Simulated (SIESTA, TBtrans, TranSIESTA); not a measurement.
# W chain with an S atom bridging one bond as built, then relaxed: current against bias, fitted and tested on a withheld row

System: W chain with an S atom bridging one bond as built, then relaxed, 12 W and 1 S in the cell. Cell as run: a = 9.000, b = 9.000, c = 27.200 Å, angles 90.0, 90.0, 90.0°, 13 atoms.

Method: PBEsol, numerical atomic orbitals (DZP), PseudoDojo norm-conserving files converted to PSML; open system by non-equilibrium Green functions (SIESTA 5.4.2, TranSIESTA 5.4.2 and TBtrans 5.4.2). No spin polarisation was allowed, although thin structures of W can carry moments. Spin-orbit coupling is left out.

Current through one cell, both spins, from the zero-bias transmission.

The table, with one value held back:

```
bias (V)  current (μA)
       0           0.0
    0.25          80.7
     0.5             ?
    0.75         240.7
       1         319.2
    1.25         396.4
     1.5         471.4
```

Fit the rows given and predict the current at bias = 0.5 V.

**Law.** With a transmission fixed at zero bias and a window split evenly, the current is odd in the bias: the first term is the conductance and the next ones follow the change of the transmission across the window. In symbols, I = c1 V + c3 V³ + c5 V⁵, with current in μA.

**Fit.** Least squares on 5 rows gives c1 = 322.923, c3 = -3.5041 and c5 = -0.15087.

```
bias (V)  computed     fit  computed − fit
    0.25      80.7   80.68            0.02
    0.75     240.7  240.68            0.02
       1     319.2  319.27           -0.07
    1.25     396.4  396.35            0.05
     1.5     471.4  471.41           -0.01
```

In this fit the linear term is a conductance of 4.17 G₀ (G₀ = 77.48 μS).

**Prediction.** At bias = 0.5 V the law predicts 161.02 μA. The computed value is 161.0 μA, within one unit of its last digit of the prediction. The row lies between fitted rows, so this is an interpolation. The miss is of the size of the rounding of the printed values.

Wall times in the study that this comes from, which may hold more runs than are used here (TBtrans, transmission, PBEsol, W12S, 13 atoms, k-mesh 1×1×2, basis DZP, transverse mesh 1×1): 6 runs, 2.7 to 2.8 s each, on 4 MPI ranks of Arm Neoverse V2, shared host.

Each time is that of one step. Some steps read the files of earlier runs, which need not all be listed here.

[Logs are printed without paths, hosts, clocks, repeated set-up lines and the standing remarks that a program may print on its own settings, such as how far it seeks lower states.]

[Hosts, paths, dates, database ids (printed as entryN), source tags and the programs' standing remarks are cut or masked in the printed files.]
